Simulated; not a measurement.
**Current across vacuum gaps: Mg(0001) / 3.5 Å vacuum / Mg(0001) and others**

Aim: how fast does the conductance fall with the vacuum gap, starting from Mg(0001) / 3.5 Å vacuum / Mg(0001)?

Calculated with an electronic-structure code; plane-wave DFT, PBE, PAW files; density and current solved under bias between two reservoirs (Landauer), atoms on ideal sites.

This is a report of a sequence of runs, with most program output left out.

### Step 1. The structure

The cell holds 20 atoms: 20 Mg. Cell: a = 3.209 Å, b = 3.209 Å, c = 64.393 Å, α = 90.0°, β = 90.0°, γ = 120.0°. It derives from Mg. Regions: left lead, 10 atoms (10 Mg); right lead, 10 atoms (10 Mg). Vacuum lies along c.

### Step 2. Gap of 3.5 Å

The density is solved on a 7×7 mesh with one point along the slab's normal, since vacuum closes the cell; the transmission takes a finer 16×16 mesh, because tunnelling weighs small parts of the zone. The current is taken at 300 K, and the energy step of 0.036 eV resolves that Fermi function; the density is filled with the wider smearing of 0.1 eV, which the coarser mesh needs. The outer part of each lead acts as a reservoir.

Input file input.yaml:

```yaml
crystal:
  lattice:
    - [3.20927, 0.0, 0.0]
    - [-1.604635, 2.7793093476, 0.0]
    - [0.0, 0.0, 64.39297]
  atoms:
    - { symbol: Mg, position: [0.3333333333, 0.6666666667, 0.1087075188] }
    - { symbol: Mg, position: [0.6666666667, 0.3333333333, 0.1491648079] }
    - { symbol: Mg, position: [0.3333333333, 0.6666666667, 0.1896220969] }
    - { symbol: Mg, position: [0.6666666667, 0.3333333333, 0.230079386] }
    - { symbol: Mg, position: [0.3333333333, 0.6666666667, 0.270536675] }
    - { symbol: Mg, position: [0.6666666667, 0.3333333333, 0.3109939641] }
    - { symbol: Mg, position: [0.3333333333, 0.6666666667, 0.3514512531] }
    - { symbol: Mg, position: [0.6666666667, 0.3333333333, 0.3919085422] }
    - { symbol: Mg, position: [0.3333333333, 0.6666666667, 0.4323658312] }
    - { symbol: Mg, position: [0.6666666667, 0.3333333333, 0.4728231203] }
    - { symbol: Mg, position: [0.6666666667, 0.3333333333, 0.5271768797] }
    - { symbol: Mg, position: [0.3333333333, 0.6666666667, 0.5676341688] }
    - { symbol: Mg, position: [0.6666666667, 0.3333333333, 0.6080914578] }
    - { symbol: Mg, position: [0.3333333333, 0.6666666667, 0.6485487469] }
    - { symbol: Mg, position: [0.6666666667, 0.3333333333, 0.6890060359] }
    - { symbol: Mg, position: [0.3333333333, 0.6666666667, 0.729463325] }
    - { symbol: Mg, position: [0.6666666667, 0.3333333333, 0.769920614] }
    - { symbol: Mg, position: [0.3333333333, 0.6666666667, 0.8103779031] }
    - { symbol: Mg, position: [0.6666666667, 0.3333333333, 0.8508351921] }
    - { symbol: Mg, position: [0.3333333333, 0.6666666667, 0.8912924812] }
kpoints:
  mp_grid: { grid: [7, 7, 1] }
hamiltonian:
  xc: pbe
scf:
  occupations: { method: fermi_dirac, width: 0.1 }
  max_iter: 80
output:
  current_voltage:
    leads: [[4, 6], [14, 16]]
    bias: [0.25, 0.5, 1.0]
    kmesh: [16, 16]
    de: 0.036
    electrode_ends: [9, 10]
  write_potential: true
  write_density: true
  volumetric_format: npy
  elf: true
```

Started as:

```bash
> dft run input.yaml --threads 8 --pin off --max-ram 14336MiB --backend cpu --events-out ev --progress --plain --runs-dir out
```

The job ended after 2.6 min (8 threads of Arm Neoverse V1, shared host; peak memory 3.4 GiB; 16 min of CPU time).

This step gave:

- free energy: -38475.3553 eV
- energy at zero smearing: -38475.2113 eV
- Fermi energy: 3.883 eV
- conductance at 0 V: 5.70e14 S/m²
- conductance at 0 V per cell: 0.6567 G₀
- current at 0.25 V: 1.19e-5 A
- voltage drop at 0.25 V: 0.08712 V
- current at 0.5 V: 2.21e-5 A
- voltage drop at 0.5 V: 0.1832 V
- current at 1 V: 3.68e-5 A
- voltage drop at 1 V: 0.4080 V
- cell area: 8.920 Å²
- I/V at the lowest positive bias, per cell: 0.6163 G₀

Cell area 8.920 Å². The current through one cell, I by bias:

| bias (V) | current through one cell, I (μA) |
| --- | --- |
| 0.000 | 0 |
| 0.250 | 11.9 |
| 0.500 | 22.1 |
| 1.000 | 36.8 |

Curves for up to five of the biases; the window between the two Fermi levels is ±V/2. Transmission per spin, zone mean against energy, zero at the mean Fermi level; read off at these points:

| energy (eV) | 0 V | 0.25 V | 0.5 V | 1 V |
| --- | --- | --- | --- | --- |
| -0.792 | - | - | - | 0.487 |
| -0.684 | - | - | - | 0.460 |
| -0.576 | - | - | - | 0.462 |
| -0.468 | - | - | 0.495 | 0.422 |
| -0.324 | - | 0.512 | 0.442 | 0.418 |
| -0.216 | 0.591 | 0.568 | 0.537 | 0.441 |
| -0.108 | 0.623 | 0.618 | 0.599 | 0.472 |
| 0.000 | 0.637 | 0.593 | 0.582 | 0.474 |
| 0.072 | 0.718 | 0.633 | 0.533 | 0.450 |
| 0.108 | 0.689 | 0.661 | 0.578 | 0.464 |
| 0.180 | 0.726 | 0.604 | 0.600 | 0.472 |
| 0.216 | 0.681 | 0.628 | 0.571 | 0.480 |
| 0.324 | - | 0.702 | 0.641 | 0.514 |
| 0.468 | - | - | 0.687 | 0.662 |
| 0.576 | - | - | - | 0.709 |
| 0.684 | - | - | - | 0.696 |
| 0.792 | - | - | - | 0.707 |

Open channels of the leads at 0 V, zone mean against energy, zero at the Fermi level:

| energy (eV) | channels left | channels right |
| --- | --- | --- |
| -0.288 | 0.871 | 0.871 |
| -0.252 | 0.824 | 0.824 |
| -0.216 | 0.871 | 0.871 |
| -0.180 | 0.895 | 0.895 |
| -0.144 | 0.941 | 0.941 |
| -0.108 | 0.941 | 0.941 |
| -0.072 | 0.941 | 0.941 |
| -0.036 | 0.941 | 0.941 |
| 0.000 | 0.918 | 0.918 |
| 0.036 | 1.06 | 1.06 |
| 0.072 | 1.06 | 1.06 |
| 0.108 | 0.965 | 0.965 |
| 0.144 | 0.988 | 0.988 |
| 0.180 | 1.08 | 1.08 |
| 0.216 | 1.01 | 1.01 |
| 0.252 | 1.01 | 1.01 |
| 0.288 | 0.965 | 0.965 |

Hartree potential energy less that at 0 V, planar mean against z:

| z (Å) | 0.25 V (eV) | 0.5 V (eV) | 1 V (eV) |
| --- | --- | --- | --- |
| 2 | 0.0454 | 0.0848 | 0.173 |
| 4 | 0.0953 | 0.179 | 0.358 |
| 6 | 0.125 | 0.239 | 0.464 |
| 8 | 0.129 | 0.248 | 0.474 |
| 10 | 0.119 | 0.232 | 0.451 |
| 12 | 0.112 | 0.219 | 0.421 |
| 14 | 0.102 | 0.198 | 0.388 |
| 16 | 0.0890 | 0.174 | 0.342 |
| 18 | 0.0772 | 0.156 | 0.316 |
| 20 | 0.0545 | 0.114 | 0.252 |
| 22 | 0.0587 | 0.126 | 0.274 |
| 24 | 0.0378 | 0.0960 | 0.237 |
| 26 | 0.0269 | 0.0712 | 0.194 |
| 28 | 0.0219 | 0.0581 | 0.158 |
| 30 | 0.0176 | 0.0393 | 0.112 |
| 32 | -0.00559 | -0.0258 | -0.0485 |
| 34 | -0.0296 | -0.0703 | -0.150 |
| 36 | -0.0152 | -0.0239 | -0.0354 |
| 38 | -0.0199 | -0.0359 | -0.0735 |
| 40 | -0.0194 | -0.0310 | -0.0750 |
| 42 | -0.0477 | -0.0890 | -0.177 |
| 44 | -0.0437 | -0.0940 | -0.216 |
| 46 | -0.0661 | -0.135 | -0.282 |
| 48 | -0.0897 | -0.181 | -0.379 |
| 50 | -0.0980 | -0.200 | -0.419 |
| 52 | -0.110 | -0.226 | -0.462 |
| 54 | -0.122 | -0.247 | -0.511 |
| 56 | -0.130 | -0.260 | -0.532 |
| 58 | -0.124 | -0.252 | -0.531 |
| 60 | -0.112 | -0.214 | -0.431 |
| 62 | -0.0647 | -0.123 | -0.244 |
| 64 | -0.0148 | -0.0290 | -0.0543 |

Electrostatic potential energy in the ca plane at fractional y = 0.333, with atoms of Mg within 0.2 Å of it. With pseudopotentials it is smooth inside the atoms' cores, unlike the true potential.

Ten even steps from '0' (-45 eV) to '9' (8 eV), each cell a mean:
```
99999998766899999999987667899999999999999999
99999986201689999999973004899999999999999999
99999985000589999999871003799999999999999999
99999987302689999999984115899999999999999999
98899998767899998899987678899988999999999999
88889999988999988889999889999888899999999999
88788999999999987889999999999877899999999999
88889999888999988889999889999888899999999999
```
Columns run along c (16.0 Å, from fractional 0.72 to 0.97 of the cell; values clipped at the 3rd and 97th percentile), rows up along a (3.2 Å). Atoms in or near the plane, at fractional coordinates: Mg at (0.77, 0.67), Mg at (0.85, 0.67).

Valence density in the ca plane at fractional y = 0.333, with atoms of Mg within 0.2 Å of it. It is the smooth field of the valence electrons, not physical close to the nuclei.

Values in e/Å³, 5 rows by 16 columns, each cell a mean:
```
 0  0  0  2  0  0  0  0  2  0  0  0  0  0  0  0
 0  0  0 14  0  0  0  0 13  2  0  0  0  0  0  0
 0  0  0  2  0  0  0  0  2  0  0  0  0  0  0  0
 0  0  0  0  0  0  0  0  0  0  0  0  0  0  0  0
 0  0  0  0  0  0  0  0  0  0  0  0  0  0  0  0
```
Columns run along c (16.0 Å, from fractional 0.72 to 0.97 of the cell), rows up along a (3.2 Å). Atoms in or near the plane, at fractional coordinates: Mg at (0.77, 0.67), Mg at (0.85, 0.67).

ELF in the ca plane at fractional y = 0.333, with atoms of Mg within 0.2 Å of it. It is the smooth field of the valence electrons, not physical close to the nuclei.

Ten even steps from '0' (0.00) to '9' (0.77), each cell a mean:
```
65456751111157754567621111366656787531000000
78887731444126788887513443157889998631000000
88888722434226888887414344157899998631000000
77777731444127777787513442157889998631000000
64346752111257654467631111466545687531000000
31114666444566411135665445664211256531000000
20013667777766310025666777664100146531000000
31114665433566421135664335665211267531000000
```
Columns run along c (16.0 Å, from fractional 0.72 to 0.97 of the cell), rows up along a (3.2 Å). Atoms in or near the plane, at fractional coordinates: Mg at (0.77, 0.67), Mg at (0.85, 0.67).

I/V at 0.25 V is 0.6163 G0 per cell.

By hand: at 1 V the transmission averages 0.471 per spin between −V/2 and V/2, so I ≈ G0 T V = 7.748×10⁻⁵ S × 0.471 × 1 V = 3.6e-5 A, against 3.7e-5 A from the program's sum.

### Step 3. Gap of 4.5 Å, plane to plane

The gap changes to 4.5 Å.

The cell differs from the one that the last finished run ended in (c 64.393 → 65.393 Å).

Input file input.yaml:

```yaml
crystal:
  lattice:
    - [3.20927, 0.0, 0.0]
    - [-1.604635, 2.7793093476, 0.0]
    - [0.0, 0.0, 65.39297]
  atoms:
    - { symbol: Mg, position: [0.3333333333, 0.6666666667, 0.1070451457] }
    - { symbol: Mg, position: [0.6666666667, 0.3333333333, 0.1468837552] }
    - { symbol: Mg, position: [0.3333333333, 0.6666666667, 0.1867223648] }
    - { symbol: Mg, position: [0.6666666667, 0.3333333333, 0.2265609744] }
    - { symbol: Mg, position: [0.3333333333, 0.6666666667, 0.2663995839] }
    - { symbol: Mg, position: [0.6666666667, 0.3333333333, 0.3062381935] }
    - { symbol: Mg, position: [0.3333333333, 0.6666666667, 0.3460768031] }
    - { symbol: Mg, position: [0.6666666667, 0.3333333333, 0.3859154126] }
    - { symbol: Mg, position: [0.3333333333, 0.6666666667, 0.4257540222] }
    - { symbol: Mg, position: [0.6666666667, 0.3333333333, 0.4655926317] }
    - { symbol: Mg, position: [0.6666666667, 0.3333333333, 0.5344073683] }
    - { symbol: Mg, position: [0.3333333333, 0.6666666667, 0.5742459778] }
    - { symbol: Mg, position: [0.6666666667, 0.3333333333, 0.6140845874] }
    - { symbol: Mg, position: [0.3333333333, 0.6666666667, 0.6539231969] }
    - { symbol: Mg, position: [0.6666666667, 0.3333333333, 0.6937618065] }
    - { symbol: Mg, position: [0.3333333333, 0.6666666667, 0.7336004161] }
    - { symbol: Mg, position: [0.6666666667, 0.3333333333, 0.7734390256] }
    - { symbol: Mg, position: [0.3333333333, 0.6666666667, 0.8132776352] }
    - { symbol: Mg, position: [0.6666666667, 0.3333333333, 0.8531162448] }
    - { symbol: Mg, position: [0.3333333333, 0.6666666667, 0.8929548543] }
kpoints:
  mp_grid: { grid: [7, 7, 1] }
hamiltonian:
  xc: pbe
scf:
  occupations: { method: fermi_dirac, width: 0.1 }
  max_iter: 80
output:
  current_voltage:
    leads: [[4, 6], [14, 16]]
    bias: [0.25, 0.5, 1.0]
    kmesh: [16, 16]
    de: 0.036
    electrode_ends: [9, 10]
  write_potential: true
  write_density: true
  volumetric_format: npy
```

Elapsed: 2.7 min, on 8 threads; peak memory 3.3 GiB; 17 min of CPU time.

This step gave:

```yaml
free_energy: -38475.1578 eV
energy_at_zero_smearing: -38475.0128 eV
fermi_energy: 3.773 eV
conductance_at_0_v: 2.06e14 S/m²
conductance_at_0_v_per_cell: 0.2371 G₀
current_at_0p25_v: 4.08e-6 A
voltage_drop_at_0p25_v: 0.2005 V
current_at_0p5_v: 6.95e-6 A
voltage_drop_at_0p5_v: 0.4089 V
current_at_1_v: 1.37e-5 A
voltage_drop_at_1_v: 0.8205 V
i_v_at_the_lowest_positive_bias_per_cell: 0.2105 G₀
```

Cell area 8.920 Å². The current through one cell, I by bias:

| bias (V) | current through one cell, I (μA) |
| --- | --- |
| 0.000 | 0 |
| 0.250 | 4.08 |
| 0.500 | 6.95 |
| 1.000 | 13.7 |

I/V at 0.25 V is 0.2105 G0 per cell, against 0.6163 at 3.5 Å.

### Step 4. The sweep at 5.5 Å, gap 5.5 A, plane to plane

The gap changes to 5.5 Å.

The cell differs from the one that the last finished run ended in (c 65.393 → 66.393 Å).

Input file input.yaml:

```yaml
crystal:
  lattice:
    - [3.20927, 0.0, 0.0]
    - [-1.604635, 2.7793093476, 0.0]
    - [0.0, 0.0, 66.39297]
  atoms:
    - { symbol: Mg, position: [0.3333333333, 0.6666666667, 0.1054328493] }
    - { symbol: Mg, position: [0.6666666667, 0.3333333333, 0.1446714163] }
    - { symbol: Mg, position: [0.3333333333, 0.6666666667, 0.1839099832] }
    - { symbol: Mg, position: [0.6666666667, 0.3333333333, 0.2231485502] }
    - { symbol: Mg, position: [0.3333333333, 0.6666666667, 0.2623871172] }
    - { symbol: Mg, position: [0.6666666667, 0.3333333333, 0.3016256842] }
    - { symbol: Mg, position: [0.3333333333, 0.6666666667, 0.3408642511] }
    - { symbol: Mg, position: [0.6666666667, 0.3333333333, 0.3801028181] }
    - { symbol: Mg, position: [0.3333333333, 0.6666666667, 0.4193413851] }
    - { symbol: Mg, position: [0.6666666667, 0.3333333333, 0.4585799521] }
    - { symbol: Mg, position: [0.6666666667, 0.3333333333, 0.5414200479] }
    - { symbol: Mg, position: [0.3333333333, 0.6666666667, 0.5806586149] }
    - { symbol: Mg, position: [0.6666666667, 0.3333333333, 0.6198971819] }
    - { symbol: Mg, position: [0.3333333333, 0.6666666667, 0.6591357489] }
    - { symbol: Mg, position: [0.6666666667, 0.3333333333, 0.6983743158] }
    - { symbol: Mg, position: [0.3333333333, 0.6666666667, 0.7376128828] }
    - { symbol: Mg, position: [0.6666666667, 0.3333333333, 0.7768514498] }
    - { symbol: Mg, position: [0.3333333333, 0.6666666667, 0.8160900168] }
    - { symbol: Mg, position: [0.6666666667, 0.3333333333, 0.8553285837] }
    - { symbol: Mg, position: [0.3333333333, 0.6666666667, 0.8945671507] }
kpoints:
  mp_grid: { grid: [7, 7, 1] }
hamiltonian:
  xc: pbe
scf:
  occupations: { method: fermi_dirac, width: 0.1 }
  max_iter: 80
output:
  current_voltage:
    leads: [[4, 6], [14, 16]]
    bias: [0.25, 0.5, 1.0]
    kmesh: [16, 16]
    de: 0.036
    electrode_ends: [9, 10]
  write_potential: true
  write_density: true
  volumetric_format: npy
```

The job ended after 2.7 min (8 threads; peak memory 3.3 GiB).

Numbers from this step:

* free energy: -38475.0779 eV
* energy at zero smearing: -38474.9316 eV
* Fermi energy: 3.666 eV
* conductance at 0 V: 4.45e13 S/m²
* conductance at 0 V per cell: 0.05123 G₀
* current at 0.25 V: 8.99e-7 A
* voltage drop at 0.25 V: 0.2390 V
* current at 0.5 V: 1.57e-6 A
* voltage drop at 0.5 V: 0.4793 V
* current at 1 V: 3.32e-6 A
* voltage drop at 1 V: 0.9572 V
* I/V at the lowest positive bias, per cell: 0.04643 G₀

Cell area 8.920 Å². Table of current through one cell, I by bias:

| bias (V) | current through one cell, I (μA) |
| --- | --- |
| 0.000 | 0 |
| 0.250 | 0.899 |
| 0.500 | 1.57 |
| 1.000 | 3.32 |

I/V at 0.25 V is 0.04643 G0 per cell, against 0.2105 at 4.5 Å.

### Step 5. Gap of 6.5 Å, plane to plane

The gap changes to 6.5 Å.

The cell differs from the one that the last finished run ended in (c 66.393 → 67.393 Å).

Input file input.yaml:

```yaml
crystal:
  lattice:
    - [3.20927, 0.0, 0.0]
    - [-1.604635, 2.7793093476, 0.0]
    - [0.0, 0.0, 67.39297]
  atoms:
    - { symbol: Mg, position: [0.3333333333, 0.6666666667, 0.1038684005] }
    - { symbol: Mg, position: [0.6666666667, 0.3333333333, 0.1425247322] }
    - { symbol: Mg, position: [0.3333333333, 0.6666666667, 0.1811810638] }
    - { symbol: Mg, position: [0.6666666667, 0.3333333333, 0.2198373955] }
    - { symbol: Mg, position: [0.3333333333, 0.6666666667, 0.2584937272] }
    - { symbol: Mg, position: [0.6666666667, 0.3333333333, 0.2971500588] }
    - { symbol: Mg, position: [0.3333333333, 0.6666666667, 0.3358063905] }
    - { symbol: Mg, position: [0.6666666667, 0.3333333333, 0.3744627222] }
    - { symbol: Mg, position: [0.3333333333, 0.6666666667, 0.4131190538] }
    - { symbol: Mg, position: [0.6666666667, 0.3333333333, 0.4517753855] }
    - { symbol: Mg, position: [0.6666666667, 0.3333333333, 0.5482246145] }
    - { symbol: Mg, position: [0.3333333333, 0.6666666667, 0.5868809462] }
    - { symbol: Mg, position: [0.6666666667, 0.3333333333, 0.6255372778] }
    - { symbol: Mg, position: [0.3333333333, 0.6666666667, 0.6641936095] }
    - { symbol: Mg, position: [0.6666666667, 0.3333333333, 0.7028499412] }
    - { symbol: Mg, position: [0.3333333333, 0.6666666667, 0.7415062728] }
    - { symbol: Mg, position: [0.6666666667, 0.3333333333, 0.7801626045] }
    - { symbol: Mg, position: [0.3333333333, 0.6666666667, 0.8188189362] }
    - { symbol: Mg, position: [0.6666666667, 0.3333333333, 0.8574752678] }
    - { symbol: Mg, position: [0.3333333333, 0.6666666667, 0.8961315995] }
kpoints:
  mp_grid: { grid: [7, 7, 1] }
hamiltonian:
  xc: pbe
scf:
  occupations: { method: fermi_dirac, width: 0.1 }
  max_iter: 80
output:
  current_voltage:
    leads: [[4, 6], [14, 16]]
    bias: [0.25, 0.5, 1.0]
    kmesh: [16, 16]
    de: 0.036
    electrode_ends: [9, 10]
  write_potential: true
  write_density: true
  volumetric_format: npy
```

Run time: 2.7 min. Hardware: 8 threads; peak memory 3.4 GiB; 17 min of CPU time.

Numbers from this step:

- free energy: -38475.0589 eV
- energy at zero smearing: -38474.9118 eV
- Fermi energy: 3.561 eV
- conductance at 0 V: 7.61e12 S/m²
- conductance at 0 V per cell: 0.008757 G₀
- current at 0.25 V: 1.58e-7 A
- voltage drop at 0.25 V: 0.2474 V
- current at 0.5 V: 2.89e-7 A
- voltage drop at 0.5 V: 0.4949 V
- current at 1 V: 6.12e-7 A
- voltage drop at 1 V: 0.9897 V
- I/V at the lowest positive bias, per cell: 0.008173 G₀

Cell area 8.920 Å². The current through one cell, I by bias:

| bias (V) | current through one cell, I (μA) |
| --- | --- |
| 0.000 | 0 |
| 0.250 | 0.158 |
| 0.500 | 0.289 |
| 1.000 | 0.612 |

I/V at 0.25 V is 0.008173 G0 per cell, against 0.04643 at 5.5 Å.

By hand for the two widest gaps: β = ln(0.0464/0.00817) / (6.5 − 5.5) Å = 1.74 Å⁻¹, and ħ²β²/8m = 0.9525 eV Å² × β² = 2.87 eV.

### Step 6. Cost and result by level

Times are for 8 threads of Arm Neoverse V1, shared host. The runs compared:

| no. | gap (A, plane to plane) | I/V at the lowest positive bias, per cell (G₀) | current at 0.25 V (A) | current at 0.5 V (A) | time | memory (GiB) |
| --- | --- | --- | --- | --- | --- | --- |
| 1 | 3.5 | 0.6163 | 1.19e-5 | 2.21e-5 | 2.6 min | 3.4 |
| 2 | 4.5 | 0.2105 | 4.08e-6 | 6.95e-6 | 2.7 min | 3.3 |
| 3 | 5.5 | 0.04643 | 8.99e-7 | 1.57e-6 | 2.7 min | 3.3 |
| 4 | 6.5 | 0.008173 | 1.58e-7 | 2.89e-7 | 2.7 min | 3.4 |

The runs together. Table of transmission per spin at 0 V, zone mean by energy, zero at the Fermi level:

| energy (eV) | 3.5 | 4.5 | 5.5 | 6.5 |
| --- | --- | --- | --- | --- |
| -0.288 | 0.590 | 0.186 | 0.0364 | 0.00567 |
| -0.252 | 0.561 | 0.189 | 0.0379 | 0.00598 |
| -0.216 | 0.591 | 0.199 | 0.0400 | 0.00637 |
| -0.180 | 0.602 | 0.206 | 0.0420 | 0.00676 |
| -0.144 | 0.612 | 0.214 | 0.0442 | 0.00719 |
| -0.108 | 0.623 | 0.220 | 0.0461 | 0.00760 |
| -0.072 | 0.630 | 0.227 | 0.0481 | 0.00801 |
| -0.036 | 0.634 | 0.231 | 0.0496 | 0.00837 |
| 0.000 | 0.637 | 0.232 | 0.0505 | 0.00867 |
| 0.036 | 0.693 | 0.247 | 0.0533 | 0.00919 |
| 0.072 | 0.718 | 0.259 | 0.0561 | 0.00973 |
| 0.108 | 0.689 | 0.254 | 0.0566 | 0.0101 |
| 0.144 | 0.668 | 0.252 | 0.0576 | 0.0104 |
| 0.180 | 0.726 | 0.268 | 0.0595 | 0.0109 |
| 0.216 | 0.681 | 0.255 | 0.0646 | 0.0114 |
| 0.252 | 0.691 | 0.267 | 0.0714 | 0.0123 |
| 0.288 | 0.683 | 0.274 | 0.0650 | 0.0125 |

### Step 7. Results

| Quantity | Value |
| --- | --- |
| I/V at 0.25 V, gap 3.5 Å | 0.6163 G0 per cell |
| I/V at 0.25 V, gap 4.5 Å | 0.2105 G0 per cell |
| I/V at 0.25 V, gap 5.5 Å | 0.04643 G0 per cell |
| I/V at 0.25 V, gap 6.5 Å | 0.008173 G0 per cell |
| decay constant β over all gaps | 1.45 Å⁻¹ |
| decay constant β between the two widest gaps | 1.74 Å⁻¹ |
| apparent barrier ħ²β²/8m from the widest gaps | 2.87 eV |

What this shows: Between the two widest gaps the current (at 0.25 V) falls by a factor of 5.7 per ångström (β = 1.7 Å⁻¹), an apparent barrier of 2.9 eV. The gaps are counted from plane to plane of nuclei. Over all gaps β is 1.4 Å⁻¹, lower, since the current saturates towards contact (0.62 G0 per cell at 3.5 Å). An apparent barrier under the work function is expected while the two surface potentials overlap. At 1 V the share of the bias that falls between the cuts in the two leads rises from 41 % at 3.5 Å to 99.0 % at 6.5 Å. On every other k-point the current at 4.5 Å differs by up to 13 % (at 0.25 V), so the mesh isn't converged.

[Logs are printed without paths, hosts, clocks, repeated set-up lines and the standing remarks that a program may print on its own settings, such as how far it seeks lower states.]

[Hosts, paths, dates, database ids (printed as entryN), source tags and the programs' standing remarks are cut or masked in the printed files.]
